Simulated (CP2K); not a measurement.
# NEXAFS of nitrogen trifluoride from linear-response TDDFT, part 2 of 3

Aim: the absorption lines of gas-phase nitrogen trifluoride (F K and N K edges), atom by atom, and how they depend on functional, basis and the core-level correction.

CP2K 2026.2; core excitations of nitrogen trifluoride by linear-response TDDFT with core-valence separation.

So far. Step 2 (Relaxing the start structure): The optimisation converged. Bond lengths (Å): F1–N2 1.418, N2–F3 1.410, N2–F4 1.408. Step 4 (GW2X correction, F K edge): Against PBEh(45%) in aug-cc-pVTZ, the leading line moves by +3.96 eV, to 683.76 eV.

### Step 6. GW2X correction, N K edge

Level of this step: core excitations by linear-response TDDFT with core-valence separation, all-electron GAPW, PBEh(45%), GW2X correction of the core level (CP2K).

Changed: GW2X switched on. The orbitals of the earlier run with this functional and basis are copied in, so most of the SCF is skipped.

File run.inp:

```
&GLOBAL
  PROJECT mol
  RUN_TYPE ENERGY
  PRINT_LEVEL LOW
  PREFERRED_DIAG_LIBRARY SCALAPACK
&END GLOBAL
&FORCE_EVAL
  &DFT
    BASIS_SET_FILE_NAME EMSL_BASIS_SETS
    POTENTIAL_FILE_NAME POTENTIAL
    AUTO_BASIS RI_XAS MEDIUM
    CHARGE 0
    &MGRID
      CUTOFF 300
      REL_CUTOFF 50
      NGRIDS 5
    &END MGRID
    &QS
      METHOD GAPW
    &END QS
    &POISSON
      PERIODIC NONE
      PSOLVER WAVELET
    &END POISSON
    &SCF
      SCF_GUESS RESTART
      EPS_SCF 1.0E-07
      MAX_SCF 60
    &END SCF
    &XC
      &XC_FUNCTIONAL
        &HYB_GGA_XC_PBEH
          _BETA 0.45
        &END HYB_GGA_XC_PBEH
      &END XC_FUNCTIONAL
      &HF
        FRACTION 0.45
        &MEMORY
          MAX_MEMORY 3000
        &END MEMORY
      &END HF
    &END XC
    &XAS_TDP
      &DONOR_STATES
        DEFINE_EXCITED BY_INDEX
        ATOM_LIST 2
        STATE_TYPES 1s
        N_SEARCH 4
        LOCALIZE
      &END DONOR_STATES
      TAMM_DANCOFF T
      N_EXCITED 30
      GRID N 150 200
      &KERNEL
        RI_REGION 3
        &XC_FUNCTIONAL
          &HYB_GGA_XC_PBEH
            _BETA 0.45
          &END HYB_GGA_XC_PBEH
        &END XC_FUNCTIONAL
        &EXACT_EXCHANGE
          FRACTION 0.45
        &END EXACT_EXCHANGE
      &END KERNEL
      &GW2X
      &END GW2X
    &END XAS_TDP
    &LOCALIZE
    &END LOCALIZE
  &END DFT
  &SUBSYS
    &CELL
      ABC 11 11 11
      PERIODIC NONE
    &END CELL
    &TOPOLOGY
      &CENTER_COORDINATES
      &END CENTER_COORDINATES
    &END TOPOLOGY
    &COORD
      F     1.236206   -0.266690   -0.214932
      N     0.021492   -0.006248    0.469178
      F    -0.398795    1.200628   -0.125676
      F    -0.858903   -0.927690   -0.128569
    &END COORD
    &KIND F
      BASIS_SET aug-cc-pVTZ
      POTENTIAL ALL
    &END KIND
    &KIND N
      BASIS_SET aug-cc-pVTZ
      POTENTIAL ALL
    &END KIND
  &END SUBSYS
&END FORCE_EVAL
```

The run is started by

```bash
> OMP_NUM_THREADS=2 cp2k.psmp -i run.inp -o run.out
```

Numbers of over 12 decimals in the logs are rounded to 6 here.

Output:

```text
 [... SCF ...]
 Total energy:                                              -353.869319
 [...]
  # Start of calculations for donor state of type 1s for atom   2 of kind N
    The following localized MO(s) have been associated with the donor state(s)
    based on the overlap with the components of a minimal STO basis:
                                             Spin   MO index     overlap(sum)
                                                1          4          0.99725
[...]
6                        0.000052
      Final GW2X shift for this donor MO (eV):   4.818918
    Calculations done:
    First singlet XAS excitation energy (eV):                405.592668
    Ionization potentials for XPS (GW2X):                    413.984673
  !===========================================================================!
  !     End of TDDFPT driven X-rays absorption spectroscopy calculations      !
  !===========================================================================!
 ENERGY| Total FORCE_EVAL ( QS ) energy [hartree]           -352.651419
```

Wall time 21 s (2 threads of Arm Neoverse V1, shared host); peak memory 2 GiB; 37 s of CPU time.

The closing ENERGY line (-352.651 Ha) differs from the SCF total energy (-353.869 Ha); it is printed after the GW2X step and isn't used here.

Against PBEh(45%) in aug-cc-pVTZ, the leading line moves by +4.82 eV, to 405.59 eV.

```tsv
atom	GW2X shift (eV)	core ionisation energy (eV)	leading line (eV)	term value (eV)
N2	4.82	413.98	405.59	8.39
```

### Step 7. Another functional, F K edge

Changed: functional from PBEh(45%) to BHandHLYP.

File run.inp:

```
&GLOBAL
  PROJECT mol
  RUN_TYPE ENERGY
  PRINT_LEVEL LOW
  PREFERRED_DIAG_LIBRARY SCALAPACK
&END GLOBAL
&FORCE_EVAL
  &DFT
    BASIS_SET_FILE_NAME EMSL_BASIS_SETS
    POTENTIAL_FILE_NAME POTENTIAL
    AUTO_BASIS RI_XAS MEDIUM
    CHARGE 0
    &MGRID
      CUTOFF 300
      REL_CUTOFF 50
      NGRIDS 5
    &END MGRID
    &QS
      METHOD GAPW
    &END QS
    &POISSON
      PERIODIC NONE
      PSOLVER WAVELET
    &END POISSON
    &SCF
      SCF_GUESS ATOMIC
      EPS_SCF 1.0E-07
      MAX_SCF 60
    &END SCF
    &XC
      &XC_FUNCTIONAL
        &HYB_GGA_XC_BHANDHLYP
        &END HYB_GGA_XC_BHANDHLYP
      &END XC_FUNCTIONAL
      &HF
        FRACTION 0.5
        &MEMORY
          MAX_MEMORY 3000
        &END MEMORY
      &END HF
    &END XC
    &XAS_TDP
      &DONOR_STATES
        DEFINE_EXCITED BY_INDEX
        ATOM_LIST 1
        STATE_TYPES 1s
        N_SEARCH 4
        LOCALIZE
      &END DONOR_STATES
      TAMM_DANCOFF T
      N_EXCITED 30
      GRID F 150 200
      &KERNEL
        RI_REGION 3
        &XC_FUNCTIONAL
          &HYB_GGA_XC_BHANDHLYP
          &END HYB_GGA_XC_BHANDHLYP
        &END XC_FUNCTIONAL
        &EXACT_EXCHANGE
          FRACTION 0.5
        &END EXACT_EXCHANGE
      &END KERNEL
    &END XAS_TDP
    &LOCALIZE
    &END LOCALIZE
  &END DFT
  &SUBSYS
    &CELL
      ABC 11 11 11
      PERIODIC NONE
    &END CELL
    &TOPOLOGY
      &CENTER_COORDINATES
      &END CENTER_COORDINATES
    &END TOPOLOGY
    &COORD
      F     1.236206   -0.266690   -0.214932
      N     0.021492   -0.006248    0.469178
      F    -0.398795    1.200628   -0.125676
      F    -0.858903   -0.927690   -0.128569
    &END COORD
    &KIND F
      BASIS_SET aug-cc-pVTZ
      POTENTIAL ALL
    &END KIND
    &KIND N
      BASIS_SET aug-cc-pVTZ
      POTENTIAL ALL
    &END KIND
  &END SUBSYS
&END FORCE_EVAL
```

Output:

```text
 [... SCF ...]
 Total energy:                                              -354.066420
 [...]
  # Start of calculations for donor state of type 1s for atom   1 of kind F
    The following localized MO(s) have been associated with the donor state(s)
    based on the overlap with the components of a minimal STO basis:
                                             Spin   MO index     overlap(sum)
                                                1          3          0.99933
    The next best overlap for spin 1 is 0.00000 for MO with index    1
    Mulliken population analysis retricted to the associated MO(s) yields:
                                                  Spin  MO index     charge
                                                     1         3      1.000
    Calculations done:
    First singlet XAS excitation energy (eV):                682.428394
  !===========================================================================!
  !     End of TDDFPT driven X-rays absorption spectroscopy calculations      !
  !===========================================================================!
 ENERGY| Total FORCE_EVAL ( QS ) energy [hartree]           -354.066420
```

The job ended after 45 s (2 threads; peak memory 1.9 GiB; 80 s of CPU time).

Against PBEh(45%) in aug-cc-pVTZ, the leading line moves by +2.63 eV, to 682.43 eV; the strength of F1's goes from 0.0566 to 0.0589. The next line of F1 over the strength cut lies 5.02 eV higher, against 4.42.

### Step 8. Another functional, N K edge

Changed: functional from PBEh(45%) to PBEh(60%).

File run.inp:

```
&GLOBAL
  PROJECT mol
  RUN_TYPE ENERGY
  PRINT_LEVEL LOW
  PREFERRED_DIAG_LIBRARY SCALAPACK
&END GLOBAL
&FORCE_EVAL
  &DFT
    BASIS_SET_FILE_NAME EMSL_BASIS_SETS
    POTENTIAL_FILE_NAME POTENTIAL
    AUTO_BASIS RI_XAS MEDIUM
    CHARGE 0
    &MGRID
      CUTOFF 300
      REL_CUTOFF 50
      NGRIDS 5
    &END MGRID
    &QS
      METHOD GAPW
    &END QS
    &POISSON
      PERIODIC NONE
      PSOLVER WAVELET
    &END POISSON
    &SCF
      SCF_GUESS ATOMIC
      EPS_SCF 1.0E-07
      MAX_SCF 60
    &END SCF
    &XC
      &XC_FUNCTIONAL
        &HYB_GGA_XC_PBEH
          _BETA 0.60
        &END HYB_GGA_XC_PBEH
      &END XC_FUNCTIONAL
      &HF
        FRACTION 0.6
        &MEMORY
          MAX_MEMORY 3000
        &END MEMORY
      &END HF
    &END XC
    &XAS_TDP
      &DONOR_STATES
        DEFINE_EXCITED BY_INDEX
        ATOM_LIST 2
        STATE_TYPES 1s
        N_SEARCH 4
        LOCALIZE
      &END DONOR_STATES
      TAMM_DANCOFF T
      N_EXCITED 30
      GRID N 150 200
      &KERNEL
        RI_REGION 3
        &XC_FUNCTIONAL
          &HYB_GGA_XC_PBEH
            _BETA 0.60
          &END HYB_GGA_XC_PBEH
        &END XC_FUNCTIONAL
        &EXACT_EXCHANGE
          FRACTION 0.6
        &END EXACT_EXCHANGE
      &END KERNEL
    &END XAS_TDP
    &LOCALIZE
    &END LOCALIZE
  &END DFT
  &SUBSYS
    &CELL
      ABC 11 11 11
      PERIODIC NONE
    &END CELL
    &TOPOLOGY
      &CENTER_COORDINATES
      &END CENTER_COORDINATES
    &END TOPOLOGY
    &COORD
      F     1.236206   -0.266690   -0.214932
      N     0.021492   -0.006248    0.469178
      F    -0.398795    1.200628   -0.125676
      F    -0.858903   -0.927690   -0.128569
    &END COORD
    &KIND F
      BASIS_SET aug-cc-pVTZ
      POTENTIAL ALL
    &END KIND
    &KIND N
      BASIS_SET aug-cc-pVTZ
      POTENTIAL ALL
    &END KIND
  &END SUBSYS
&END FORCE_EVAL
```

Output:

```text
 [... SCF ...]
 Total energy:                                              -353.860066
 [...]
  # Start of calculations for donor state of type 1s for atom   2 of kind N
    The following localized MO(s) have been associated with the donor state(s)
    based on the overlap with the components of a minimal STO basis:
                                             Spin   MO index     overlap(sum)
                                                1          4          0.99735
    The next best overlap for spin 1 is 0.00000 for MO with index    1
    Mulliken population analysis retricted to the associated MO(s) yields:
                                                  Spin  MO index     charge
                                                     1         4      0.998
    Calculations done:
    First singlet XAS excitation energy (eV):                404.963020
  !===========================================================================!
  !     End of TDDFPT driven X-rays absorption spectroscopy calculations      !
  !===========================================================================!
 ENERGY| Total FORCE_EVAL ( QS ) energy [hartree]           -353.860066
```

Elapsed: 48 s, on 2 threads; peak memory 1.9 GiB.

Against PBEh(45%) in aug-cc-pVTZ, the leading line moves by +4.19 eV, to 404.96 eV; the strength of N2's goes from 0.0991 to 0.1078.

### Step 9. Another basis, F K edge

Changed: basis from aug-cc-pVTZ to 6-311G**.

File run.inp:

```
&GLOBAL
  PROJECT mol
  RUN_TYPE ENERGY
  PRINT_LEVEL LOW
  PREFERRED_DIAG_LIBRARY SCALAPACK
&END GLOBAL
&FORCE_EVAL
  &DFT
    BASIS_SET_FILE_NAME EMSL_BASIS_SETS
    POTENTIAL_FILE_NAME POTENTIAL
    AUTO_BASIS RI_XAS MEDIUM
    CHARGE 0
    &MGRID
      CUTOFF 300
      REL_CUTOFF 50
      NGRIDS 5
    &END MGRID
    &QS
      METHOD GAPW
    &END QS
    &POISSON
      PERIODIC NONE
      PSOLVER WAVELET
    &END POISSON
    &SCF
      SCF_GUESS ATOMIC
      EPS_SCF 1.0E-07
      MAX_SCF 60
    &END SCF
    &XC
      &XC_FUNCTIONAL
        &HYB_GGA_XC_PBEH
          _BETA 0.45
        &END HYB_GGA_XC_PBEH
      &END XC_FUNCTIONAL
      &HF
        FRACTION 0.45
        &MEMORY
          MAX_MEMORY 3000
        &END MEMORY
      &END HF
    &END XC
    &XAS_TDP
      &DONOR_STATES
        DEFINE_EXCITED BY_INDEX
        ATOM_LIST 1
        STATE_TYPES 1s
        N_SEARCH 4
        LOCALIZE
      &END DONOR_STATES
      TAMM_DANCOFF T
      N_EXCITED 30
      GRID F 150 200
      &KERNEL
        RI_REGION 3
        &XC_FUNCTIONAL
          &HYB_GGA_XC_PBEH
            _BETA 0.45
          &END HYB_GGA_XC_PBEH
        &END XC_FUNCTIONAL
        &EXACT_EXCHANGE
          FRACTION 0.45
        &END EXACT_EXCHANGE
      &END KERNEL
    &END XAS_TDP
    &LOCALIZE
    &END LOCALIZE
  &END DFT
  &SUBSYS
    &CELL
      ABC 11 11 11
      PERIODIC NONE
    &END CELL
    &TOPOLOGY
      &CENTER_COORDINATES
      &END CENTER_COORDINATES
    &END TOPOLOGY
    &COORD
      F     1.236206   -0.266690   -0.214932
      N     0.021492   -0.006248    0.469178
      F    -0.398795    1.200628   -0.125676
      F    -0.858903   -0.927690   -0.128569
    &END COORD
    &KIND F
      BASIS_SET 6-311G**
      POTENTIAL ALL
    &END KIND
    &KIND N
      BASIS_SET 6-311G**
      POTENTIAL ALL
    &END KIND
  &END SUBSYS
&END FORCE_EVAL
```

Output:

```text
 [... SCF ...]
 Total energy:                                              -353.817489
 [...]
  # Start of calculations for donor state of type 1s for atom   1 of kind F
    The following localized MO(s) have been associated with the donor state(s)
    based on the overlap with the components of a minimal STO basis:
                                             Spin   MO index     overlap(sum)
                                                1          3          0.99936
    The next best overlap for spin 1 is 0.00000 for MO with index    1
    Mulliken population analysis retricted to the associated MO(s) yields:
                                                  Spin  MO index     charge
                                                     1         3      1.000
    Calculations done:
    First singlet XAS excitation energy (eV):                679.380681
  !===========================================================================!
  !     End of TDDFPT driven X-rays absorption spectroscopy calculations      !
  !===========================================================================!
 ENERGY| Total FORCE_EVAL ( QS ) energy [hartree]           -353.817489
```

The job ended after 17 s (2 threads; peak memory 1 GiB; 27 s of CPU time).

Against PBEh(45%) in aug-cc-pVTZ, the leading line moves by -0.42 eV, to 679.38 eV. The next line of F1 over the strength cut lies 4.63 eV higher, against 4.42.

```tsv
atom	energy (eV)	states	strength, one atom
F1 (bonded to N), 3 alike	679.38	1	0.0573
	684.01	1	0.0061
	684.42	1	0.0041
	698.89	1	0.0094
```

[end of part 2 of 3]

[Banner, clock and machine lines of the logs are left out without a mark of their own.]

[Logs are printed without paths, hosts, clocks, repeated set-up lines and the standing remarks that a program may print on its own settings, such as how far it seeks lower states.]

[Hosts, paths, dates, database ids (printed as entryN), source tags and the programs' standing remarks are cut or masked in the printed files.]
